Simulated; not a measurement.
In doubt: masses and optical values from hybrid runs of this build are listed as unsure, which bears on the screening that GW takes from such a start.

Rows from a G0W0 calculation on As (honeycomb bilayer) (G0W0 on HSE06, plane waves, PAW; PAW set soft_1; 3×3×1 mesh, 329 empty bands, screening to 52 eV, PAW set soft_1 files), in eV. Spin-orbit coupling is left out.

```
row                      k  band   start       Σx  Σc at the solution      Vxc
  A                      Γ    c2  -2.691   -9.600              -3.473  -13.361
  B  (0.000, 0.333, 0.000)    c2  -2.095   -8.476              -3.497  -12.054
  C  (0.000, 0.333, 0.000)    v1  -6.109  -14.689               1.283  -13.668
  D  (0.000, 0.333, 0.000)    c1  -3.931   -8.762              -3.280  -12.137
  E                      Γ    c1  -3.901  -10.346              -3.317  -13.878
  F                      Γ    v1  -4.794  -13.595               0.382  -13.532
```

Question: Work out each quasiparticle level and how far it moved.

The quasiparticle equation reads E = start + Σx + Σc(E) − Vxc.

```
row  E (eV)  shift (eV)
  A  -2.403      +0.288
  B  -2.015      +0.081
  C  -5.847      +0.261
  D  -3.836      +0.095
  E  -3.685      +0.216
  F  -4.475      +0.319
```

The gap over the computed points goes from 0.86 eV to 0.64 eV.

Limits: not at the basis limit; coarse mesh for a sheet; no spin-orbit coupling.

Cost of the run (G0W0, HSE06, As, 4 atoms, k-mesh 3×3×1, cutoff 420 eV, 329 empty bands, screening cutoff 52 eV, contour deformation): 2.9 min of wall time on 4 threads of Arm Neoverse V1, shared host.

[Paths, hosts, dates, memory and timing lines, banners, echoed tables and standing remarks are left out of the program output.]

[Logs are printed without paths, hosts, clocks, repeated set-up lines and the standing remarks that a program may print on its own settings, such as how far it seeks lower states.]

[Runs of the session that timed out or met a known fault of the program may be left out.]

[Cells called generated may have been cut or substituted from an entry of the Crystallography Open Database or the Materials Project.]

[Hosts, paths, dates, database ids (printed as entryN), source tags and the programs' standing remarks are cut or masked in the printed files.]
